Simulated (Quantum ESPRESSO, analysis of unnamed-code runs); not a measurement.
**Si (Fd-3m):B_Si-H (0), modes by finite differences (Quantum ESPRESSO)**

Aim: the highest vibrational modes at B_Si-H in Si (Fd-3m), charge 0, from forces under small displacements. Model: a cell of 64 host atoms with 1 B put on a site of the host and 1 H added.

Method: Quantum ESPRESSO plane-wave DFT, PBE, JTH 2.0 PBE potentials; relaxation and finite-displacement force constants of a defect supercell, in Quantum ESPRESSO 7.5.

**1. The starting structure**

The cell holds 65 atoms: 63 Si, 1 B and 1 H. Cell: a = 10.939 Å, b = 10.939 Å, c = 10.939 Å, α = 90.0°, β = 90.0°, γ = 90.0°. It derives from Si. Nearest the centre at fractional (0.438, 0.438, 0.562): H65 at 0.02 Å, B57 at 1.19 Å, Si16 at 1.19 Å, Si61 at 2.97 Å, Si12 at 2.98 Å, Si27 at 2.98 Å, Si42 at 2.99 Å, Si38 at 2.99 Å.

The host's cell was relaxed beforehand at this level; the supercell's shortest repeat is 10.9 Å, and it is sampled at the zone centre.

**2. Relaxation**

Harmonic modes want a structure without forces; the start is slightly displaced and has no symmetry.

Contents of pw.in:

```
&CONTROL
  calculation = 'relax'
  prefix = 'pwscf'
  outdir = './tmp'
  pseudo_dir = './pseudo'
  tprnfor = .true.
  disk_io = 'low'
  nstep = 90
  forc_conv_thr = 0.00047
  etot_conv_thr = 0.0001
/
&SYSTEM
  ibrav = 0
  nat = 65
  ntyp = 3
  ecutwfc = 40
  ecutrho = 240
  nbnd = 136
  occupations = 'smearing'
  smearing = 'fd'
  degauss = 0.00073499
  nosym = .true.
/
&ELECTRONS
  conv_thr = 6d-08
  electron_maxstep = 100
  mixing_beta = 0.5
/
&IONS
  ion_dynamics = 'bfgs'
/
ATOMIC_SPECIES
Si    28.0850 Si.GGA_PBE-JTH.UPF
B     10.8100 B.GGA_PBE-JTH.UPF
H      1.0080 H.GGA_PBE-JTH.UPF
CELL_PARAMETERS angstrom
  10.9388173439    0.0000000000    0.0000000000
   0.0000000000   10.9388173439    0.0000000000
   0.0000000000    0.0000000000   10.9388173439
ATOMIC_POSITIONS crystal
Si     0.0000016869    0.0004096588   -0.0003759152
Si    -0.0012212360    0.2493765266    0.2486401914
Si     0.2500824727    0.0018377881    0.2493250552
Si     0.2491491655    0.2506717025    0.0004893861
Si     0.1251445507    0.1237240832    0.1249598880
Si     0.1259534438    0.3731567278    0.3743724882
Si     0.3723929228    0.1232317041    0.3724744961
Si     0.3746776281    0.3732619970    0.1253719749
Si     0.0002149470   -0.0002563316    0.4965488595
Si    -0.0007386899    0.2499334924    0.7501553765
Si     0.2479017808   -0.0006551256    0.7486581926
Si     0.2488908711    0.2514547715    0.4988926572
Si     0.1249554042    0.1262127315    0.6241997301
Si     0.1248468272    0.3751514754    0.8750874616
Si     0.3733201258    0.1251044083    0.8768633048
Si     0.3728784571    0.3761784400    0.6251636658
Si    -0.0008796249    0.5027430980    0.0010452589
Si    -0.0016445410    0.7501021814    0.2507907933
Si     0.2497411300    0.5009364499    0.2499087872
Si     0.2509149722    0.7519725934   -0.0009265109
Si     0.1252785565    0.6243646833    0.1251745185
Si     0.1233720436    0.8742056249    0.3747309636
Si     0.3762324420    0.6265704010    0.3731850948
Si     0.3739103360    0.8758870750    0.1222678676
Si    -0.0006351279    0.4998665940    0.5017236986
Si     0.0009453543    0.7495513042    0.7494945854
Si     0.2496569162    0.5020891601    0.7494130651
Si     0.2495835742    0.7504834925    0.4998343919
Si     0.1247294714    0.6234723205    0.6249842010
Si     0.1243917333    0.8765990684    0.8758955564
Si     0.3749668927    0.6259165264    0.8745339493
Si     0.3764427424    0.8749925958    0.6257999709
Si     0.4982298453    0.0004753897   -0.0023149725
Si     0.4972090279    0.2495824820    0.2487659622
Si     0.7502249596    0.0030781526    0.2488594884
Si     0.7491444090    0.2502816629    0.0006760511
Si     0.6247581008    0.1247176153    0.1259632617
Si     0.6257129303    0.3735825582    0.3748914216
Si     0.8750483876    0.1235540238    0.3753563079
Si     0.8738235157    0.3763329595    0.1252643054
Si     0.5001224627   -0.0008104556    0.4998373547
Si     0.4972605636    0.2484485423    0.7504975489
Si     0.7470811739    0.0011609233    0.7476056418
Si     0.7510376878    0.2488406009    0.5010682020
Si     0.6251795686    0.1228925945    0.6267129120
Si     0.6269769603    0.3749097641    0.8746243886
Si     0.8747807803    0.1236628093    0.8765064518
Si     0.8742555522    0.3749298045    0.6239121817
Si     0.4991414889    0.4982479022    0.0017237732
Si     0.4997887053    0.7513245330    0.2500182715
Si     0.7490477898    0.4995520285    0.2492317757
Si     0.7500109140    0.7494854103   -0.0004112717
Si     0.6231096110    0.6238936017    0.1272681486
Si     0.6240795624    0.8735545598    0.3754625633
Si     0.8769297409    0.6230061497    0.3747140616
Si     0.8741332895    0.8725851784    0.1260077781
B      0.4999678522    0.5000979656    0.4989683828
Si     0.5006236289    0.7492604813    0.7498040421
Si     0.7484802825    0.4983324028    0.7518313660
Si     0.7493046259    0.7503999706    0.4999536644
Si     0.6243950737    0.6243034517    0.6258640092
Si     0.6245860600    0.8747923309    0.8750304716
Si     0.8766133028    0.6259331598    0.8755246457
Si     0.8742271952    0.8731049569    0.6263020557
H      0.4388252536    0.4373070517    0.5632430655
K_POINTS gamma
```

Run with:

```bash
$ OMP_NUM_THREADS=1 mpirun -n 4 pw.x -in pw.in > pw.out
```

The log of the run:

```text
[shortened: banners, details of potentials and solvers, and blank lines are left out]
     file Si.GGA_PBE-JTH.UPF: wavefunction(s)  0S 0P renormalized
     file B.GGA_PBE-JTH.UPF: wavefunction(s)  2S 0S 2P 0P renormalized
     file H.GGA_PBE-JTH.UPF: wavefunction(s)  1S 0S 0P renormalized
     gamma-point specific algorithms are used
     bravais-lattice index     =            0
     lattice parameter (alat)  =      20.6714  a.u.
     unit-cell volume          =    8832.9895 (a.u.)^3
     number of atoms/cell      =           65
     number of atomic types    =            3
     number of electrons       =       256.00
     number of Kohn-Sham states=          136
     kinetic-energy cutoff     =      40.0000  Ry
     charge density cutoff     =     240.0000  Ry
     scf convergence threshold =      6.0E-08
     mixing beta               =       0.5000
     number of iterations used =            8  plain     mixing
     energy convergence thresh.=      1.0E-04
     force convergence thresh. =      4.7E-04
     Exchange-correlation= SLA PW PBX PBC
                           (   1   4   3   4   0   0   0)
     nstep                     =           90
     crystal axes: (cart. coord. in units of alat)
               a(1) = (   1.000000   0.000000   0.000000 )
               a(2) = (   0.000000   1.000000   0.000000 )
               a(3) = (   0.000000   0.000000   1.000000 )
     PseudoPot. # 1 for Si read from file:
     Si.GGA_PBE-JTH.UPF
     Pseudo is Projector augmented-wave + core cor, Zval =  4.0
     Shape of augmentation charge: BESSEL
     PseudoPot. # 2 for B  read from file:
     B.GGA_PBE-JTH.UPF
     Pseudo is Projector augmented-wave + core cor, Zval =  3.0
     Shape of augmentation charge: SINC**2
     PseudoPot. # 3 for H  read from file:
     H.GGA_PBE-JTH.UPF
     Pseudo is Projector augmented-wave + core cor, Zval =  1.0
     Shape of augmentation charge: SINC**2
     atomic species   valence    mass     pseudopotential
     Si                4.00    28.08500     Si( 1.00)
     B                 3.00    10.81000     B ( 1.00)
     H                 1.00     1.00800     H ( 1.00)
     No symmetry found
     site n.     atom                  positions (alat units)
         1        Si     tau(   1) = (   0.0000017   0.0004097  -0.0003759  )
         2        Si     tau(   2) = (  -0.0012212   0.2493765   0.2486402  )
         3        Si     tau(   3) = (   0.2500825   0.0018378   0.2493251  )
         4        Si     tau(   4) = (   0.2491492   0.2506717   0.0004894  )
[...]
number of k points=     1  Fermi-Dirac smearing, width (Ry)=  0.0007
                       cart. coord. in units 2pi/alat
        k(    1) = (   0.0000000   0.0000000   0.0000000), wk =   2.0000000
     Dense  grid:   277167 G-vectors     FFT dimensions: ( 108, 108, 108)
     Smooth grid:   150826 G-vectors     FFT dimensions: (  90,  90,  90)
     Check: negative core charge=   -0.000003
     starting charge     255.9645, renormalised to     256.0000
     Checking if some PAW data can be deallocated...
     Self-consistent Calculation
     iteration #  1     ecut=    40.00 Ry     beta= 0.50
     total energy              =   -2955.75762422 Ry
     estimated scf accuracy    <       2.14897092 Ry
     iteration #  2     ecut=    40.00 Ry     beta= 0.50
     total energy              =   -2955.57893320 Ry
     estimated scf accuracy    <       0.45210238 Ry
     iteration #  3     ecut=    40.00 Ry     beta= 0.50
     total energy              =   -2955.56933950 Ry
     estimated scf accuracy    <       0.24320567 Ry
[...]
estimated scf accuracy    <       0.00000131 Ry
[... 149 further cycles ...]
     iteration #  5     ecut=    40.00 Ry     beta= 0.50
     total energy              =   -2955.84616535 Ry
     estimated scf accuracy    <       0.00000002 Ry
     iteration #  6     ecut=    40.00 Ry     beta= 0.50
     total energy              =   -2955.84616537 Ry
     estimated scf accuracy    <          1.6E-09 Ry
     iteration #  7     ecut=    40.00 Ry     beta= 0.50
     End of self-consistent calculation
          k = 0.0000 0.0000 0.0000 ( 18781 PWs)   bands (ev):
    -5.8232  -4.9002  -4.7710  -4.7399  -4.7396  -4.7153  -4.7150  -4.0436
    -3.8705  -3.8426  -3.8425  -3.8078  -3.7929  -3.7924  -3.7861  -3.7860
    -3.7707  -3.7440  -3.7436  -3.5643  -3.5135  -3.5041  -3.5038  -1.9924
    -1.8357  -1.7594  -1.7590  -1.7201  -1.7200  -1.6830  -1.6175  -1.6042
[...]
the Fermi energy is     6.2371 ev
!    total energy              =   -2955.84616537 Ry
     total all-electron energy =     -2955.846165 Ry
     estimated scf accuracy    <          3.8E-10 Ry
     smearing contrib. (-TS)   =      -0.00000000 Ry
     internal energy E=F+TS    =   -2955.84616537 Ry
     The total energy is F=E-TS. E is the sum of the following terms:
     one-electron contribution =     174.41973921 Ry
     hartree contribution      =      37.46991125 Ry
     xc contribution           =    -294.29982801 Ry
     ewald contribution        =    -530.39452909 Ry
     one-center paw contrib.   =   -2343.04145873 Ry
     convergence has been achieved in   7 iterations
     Forces acting on atoms (cartesian axes, Ry/au):
     atom    1 type  1   force =     0.00019717    0.00041505   -0.00031536
     atom    2 type  1   force =     0.00011161   -0.00013278   -0.00016455
     atom    3 type  1   force =    -0.00008111    0.00010522   -0.00005833
     atom    4 type  1   force =    -0.00012055   -0.00004559    0.00027398
[...]
Total force =     0.002381     Total SCF correction =     0.000033
     Energy error            =      1.4E-05 Ry
     Gradient error          =      6.2E-04 Ry/Bohr
     number of scf cycles    =  18
     number of bfgs steps    =  17
     energy             old  =   -2955.8461509581 Ry
     energy             new  =   -2955.8461653660 Ry
     CASE: energy            _new < energy            _old
     new trust radius        =       0.0023201752 bohr
     new conv_thr            =       0.0000000006 Ry
ATOMIC_POSITIONS (crystal)
Si              -0.0006952827       -0.0004269752        0.0001915848
Si              -0.0006158177        0.2504558701        0.2502928247
Si               0.2500624136       -0.0001658443        0.2502640617
Si               0.2492196050        0.2495857121        0.0012551503
[...]
Check: negative core charge=   -0.000003
     Self-consistent Calculation
     iteration #  1     ecut=    40.00 Ry     beta= 0.50
     total energy              =   -2955.84617320 Ry
     estimated scf accuracy    <       0.00000241 Ry
     iteration #  2     ecut=    40.00 Ry     beta= 0.50
     total energy              =   -2955.84617351 Ry
     estimated scf accuracy    <       0.00000100 Ry
     iteration #  3     ecut=    40.00 Ry     beta= 0.50
     total energy              =   -2955.84617371 Ry
     estimated scf accuracy    <       0.00000017 Ry
[...]
estimated scf accuracy    <       0.00000007 Ry
     iteration #  5     ecut=    40.00 Ry     beta= 0.50
     total energy              =   -2955.84617375 Ry
     estimated scf accuracy    <       0.00000002 Ry
     iteration #  6     ecut=    40.00 Ry     beta= 0.50
     total energy              =   -2955.84617376 Ry
     estimated scf accuracy    <          9.9E-10 Ry
     iteration #  7     ecut=    40.00 Ry     beta= 0.50
     End of self-consistent calculation
          k = 0.0000 0.0000 0.0000 ( 18781 PWs)   bands (ev):
    -5.8231  -4.8999  -4.7718  -4.7393  -4.7391  -4.7154  -4.7152  -4.0430
    -3.8710  -3.8421  -3.8421  -3.8086  -3.7922  -3.7918  -3.7864  -3.7863
    -3.7704  -3.7445  -3.7442  -3.5644  -3.5134  -3.5038  -3.5036  -1.9901
    -1.8362  -1.7597  -1.7592  -1.7205  -1.7203  -1.6838  -1.6177  -1.6039
[...]
the Fermi energy is     6.2371 ev
!    total energy              =   -2955.84617376 Ry
     total all-electron energy =     -2955.846174 Ry
     estimated scf accuracy    <          5.2E-10 Ry
     smearing contrib. (-TS)   =      -0.00000000 Ry
     internal energy E=F+TS    =   -2955.84617376 Ry
     The total energy is F=E-TS. E is the sum of the following terms:
     one-electron contribution =     174.41984643 Ry
     hartree contribution      =      37.46991443 Ry
     xc contribution           =    -294.29979265 Ry
     ewald contribution        =    -530.39466938 Ry
     one-center paw contrib.   =   -2343.04147260 Ry
     convergence has been achieved in   7 iterations
     Forces acting on atoms (cartesian axes, Ry/au):
     atom    1 type  1   force =     0.00017584    0.00035895   -0.00033065
     atom    2 type  1   force =     0.00009762   -0.00008107   -0.00003969
     atom    3 type  1   force =     0.00001883    0.00017180    0.00007246
     atom    4 type  1   force =    -0.00001596    0.00006285    0.00026474
[...]
Total force =     0.001926     Total SCF correction =     0.000043
     Energy error            =      8.4E-06 Ry
     Gradient error          =      3.8E-04 Ry/Bohr
     bfgs converged in  19 scf cycles and  18 bfgs steps
     (criteria: energy <  1.0E-04 Ry, force <  4.7E-04 Ry/Bohr)
     End of BFGS Geometry Optimization
     Final energy             =   -2955.8461737600 Ry
Begin final coordinates
ATOMIC_POSITIONS (crystal)
Si              -0.0006952827       -0.0004269752        0.0001915848
Si              -0.0006158177        0.2504558701        0.2502928247
Si               0.2500624136       -0.0001658443        0.2502640617
Si               0.2492196050        0.2495857121        0.0012551503
[...]
End final coordinates
   JOB DONE.
```

The job ended after 9.2 min (4 MPI ranks of AMD EPYC 7B13 (Zen 3), shared host; peak memory 1.5 GiB; 37 min of CPU time).

Relaxation path:

| step | energy less that of the first step (eV) |
| --- | --- |
| 0 | 0.0000 |
| 1 | -1.9193 |
| 2 | -2.7287 |
| 3 | -2.9178 |
| 4 | -3.0371 |
| 5 | -3.0766 |
| 6 | -3.1060 |
| 7 | -3.1207 |
| 8 | -3.1265 |
| 9 | -3.1329 |
| 10 | -3.1352 |
| 11 | -3.1371 |
| 12 | -3.1386 |
| 13 | -3.1402 |
| 14 | -3.1413 |
| 15 | -3.1419 |
| 16 | -3.1423 |
| 17 | -3.1425 |
| 18 | -3.1426 |

The atoms that moved most (Å):

| atom | dx | dy | dz | length |
| --- | --- | --- | --- | --- |
| B57 | 0.179 | 0.180 | -0.172 | 0.307 |
| Si16 | -0.146 | -0.178 | 0.161 | 0.281 |
| Si38 | -0.100 | 0.175 | 0.088 | 0.220 |
| Si23 | 0.141 | -0.108 | 0.109 | 0.209 |
| Si61 | -0.085 | -0.080 | -0.172 | 0.208 |
| H65 | 0.090 | 0.087 | -0.088 | 0.153 |
| Si44 | -0.060 | 0.069 | -0.028 | 0.096 |
| Si34 | 0.042 | 0.061 | 0.056 | 0.092 |

First to last step the energy falls by 3.143 eV; the largest move, 0.31 Å, is that of B57.

**3. Displaced atoms**

Forces at +u and −u give one row of force constants by a central difference; the threshold is tighter, since small differences of forces are read.

6 atoms, those nearest to the centre (Si16, Si23, Si38, B57, Si61 and H65) are moved by ±0.015 Å along x, y and z, one at a time: 36 runs. The first:

Contents of pw.in:

```
&CONTROL
  calculation = 'scf'
  prefix = 'pwscf'
  outdir = './tmp'
  pseudo_dir = './pseudo'
  tprnfor = .true.
  disk_io = 'low'
/
&SYSTEM
  ibrav = 0
  nat = 65
  ntyp = 3
  ecutwfc = 40
  ecutrho = 240
  nbnd = 136
  occupations = 'smearing'
  smearing = 'fd'
  degauss = 0.00073499
  nosym = .true.
/
&ELECTRONS
  conv_thr = 1d-09
  electron_maxstep = 100
  mixing_beta = 0.5
  startingpot = 'file'
  startingwfc = 'file'
/
ATOMIC_SPECIES
Si    28.0850 Si.GGA_PBE-JTH.UPF
B     10.8100 B.GGA_PBE-JTH.UPF
H      1.0080 H.GGA_PBE-JTH.UPF
CELL_PARAMETERS angstrom
  10.9388173439    0.0000000000    0.0000000000
   0.0000000000   10.9388173439    0.0000000000
   0.0000000000    0.0000000000   10.9388173439
ATOMIC_POSITIONS crystal
Si    -0.0006952827   -0.0004269752    0.0001915848
Si    -0.0006158177    0.2504558701    0.2502928247
[... 13 atom lines left out ...]
Si     0.3609174410    0.3598621104    0.6399089655
[... 6 atom lines left out ...]
Si     0.3891563361    0.6166583241    0.3831366433
[... 14 atom lines left out ...]
Si     0.6165624479    0.3895775399    0.3829153721
[... 18 atom lines left out ...]
B      0.5163771207    0.5165711065    0.4832824453
[... 3 atom lines left out ...]
Si     0.6166661455    0.6169782786    0.6101621087
[... 3 atom lines left out ...]
H      0.4470274917    0.4452658075    0.5551564290
K_POINTS gamma
```

The log of the run:

```text
[shortened: banners, details of potentials and solvers, and blank lines are left out]
[banner, memory and clock lines left out]
     file Si.GGA_PBE-JTH.UPF: wavefunction(s)  0S 0P renormalized
     file B.GGA_PBE-JTH.UPF: wavefunction(s)  2S 0S 2P 0P renormalized
     file H.GGA_PBE-JTH.UPF: wavefunction(s)  1S 0S 0P renormalized
     gamma-point specific algorithms are used
     bravais-lattice index     =            0
     lattice parameter (alat)  =      20.6714  a.u.
     unit-cell volume          =    8832.9895 (a.u.)^3
     number of atoms/cell      =           65
     number of atomic types    =            3
     number of electrons       =       256.00
     number of Kohn-Sham states=          136
     kinetic-energy cutoff     =      40.0000  Ry
     charge density cutoff     =     240.0000  Ry
     scf convergence threshold =      1.0E-09
     mixing beta               =       0.5000
     number of iterations used =            8  plain     mixing
[...]
./tmp/pwscf.save/charge-density
     Checking if some PAW data can be deallocated...
     Self-consistent Calculation
     iteration #  1     ecut=    40.00 Ry     beta= 0.50
     total energy              =   -2955.84506631 Ry
     estimated scf accuracy    <       0.00280323 Ry
     iteration #  2     ecut=    40.00 Ry     beta= 0.50
[...]
total energy              =   -2955.84606055 Ry
     estimated scf accuracy    <          2.4E-09 Ry
     iteration # 11     ecut=    40.00 Ry     beta= 0.50
[...]
k = 0.0000 0.0000 0.0000 ( 18781 PWs)   bands (ev):
    -5.8236  -4.9040  -4.7728  -4.7394  -4.7380  -4.7152  -4.7151  -4.0505
[...]
the Fermi energy is     6.2400 ev
!    total energy              =   -2955.84606055 Ry
[...]
estimated scf accuracy    <          6.2E-10 Ry
[...]
convergence has been achieved in  11 iterations
     Forces acting on atoms (cartesian axes, Ry/au):
     atom    1 type  1   force =     0.00015231    0.00039207   -0.00036387
[...]
Total force =     0.009511     Total SCF correction =     0.000046
```

Elapsed: 33 s, on 4 MPI ranks; peak memory 1.2 GiB.

Force on H65 when it is itself moved (eV/Å):

| move | Fx | Fy | Fz |
| --- | --- | --- | --- |
| −x | 0.0707 | 0.0701 | -0.0711 |
| +x | -0.0647 | -0.0527 | 0.0519 |
| −y | 0.0639 | 0.0775 | -0.0716 |
| +y | -0.0588 | -0.0597 | 0.0527 |
| −z | -0.0590 | -0.0536 | 0.0591 |
| +z | 0.0640 | 0.0706 | -0.0787 |

The 36 runs took 21 min together.

**4. The modes**

The force constants among the moved atoms are symmetrised, corrected on the diagonal by the sum over all atoms, weighted by the masses and diagonalised.

Frequencies (cm⁻¹): 233, 237, 238, 306, 307, 329, 341, 356, 356, 370, 370, 374, 388, 390, 537, 637, 638, 1872.

The highest, neighbours within 1.3 cm⁻¹ together:

| mode (cm⁻¹) | modes | mostly on | share |
| --- | --- | --- | --- |
| 1872 | 1 | H65 | 0.98 |
| 638 | 2 | B57 | 0.81 |
| 537 | 1 | B57 | 0.78 |
| 390 | 1 | H65 | 0.52 |
| 388 | 1 | H65 | 0.51 |
| 374 | 1 | 4 Si atoms | 0.99 |
| 370 | 2 | Si16 | 0.97 |
| 356 | 2 | 3 Si atoms | 0.99 |

With one mass changed (modes that lie mostly on that atom and can be followed):

| atom | new mass (u) | mode (cm⁻¹) | with the new mass (cm⁻¹) | old over new |
| --- | --- | --- | --- | --- |
| H65 | 2.014 | 1872 | 1335 | 1.402 |

**5. Outcome**

| Property | Result |
| --- | --- |
| atoms displaced | 6 |
| highest modes | 1872, 638 (2 modes), 537, 390 cm⁻¹ |
| highest mode lies on | H65, share 0.98 |

**Reading.** The highest mode lies at 1872 cm⁻¹, with a share of 0.98 on H65. In the relaxed cell the nearest neighbours of H65 are B57 at 1.34 Å, Si16 at 1.63 Å and Si61 at 2.71 Å. A mass of 2.01 u on H65 moves the 1872 cm⁻¹ mode to 1335 cm⁻¹, a ratio of 1.402 against 1.414 for the atom alone on a fixed wall. The host's spectrum isn't part of this session; modes inside it are discrete here only because the other atoms are held. The runs told in this session's steps took 30 min of wall time together, on 4 MPI ranks. Limits: harmonic modes at zero temperature, one cell at the zone centre, and PBE's own bond lengths, which move frequencies by a few per cent; hydrogen in a bridge or a short hydrogen bond is strongly anharmonic, and modes on the outer displaced atoms depend on the cut.

[Logs are printed without paths, hosts, clocks, repeated set-up lines and the standing remarks that a program may print on its own settings, such as how far it seeks lower states.]

[Hosts, paths, dates, database ids (printed as entryN), source tags and the programs' standing remarks are cut or masked in the printed files.]
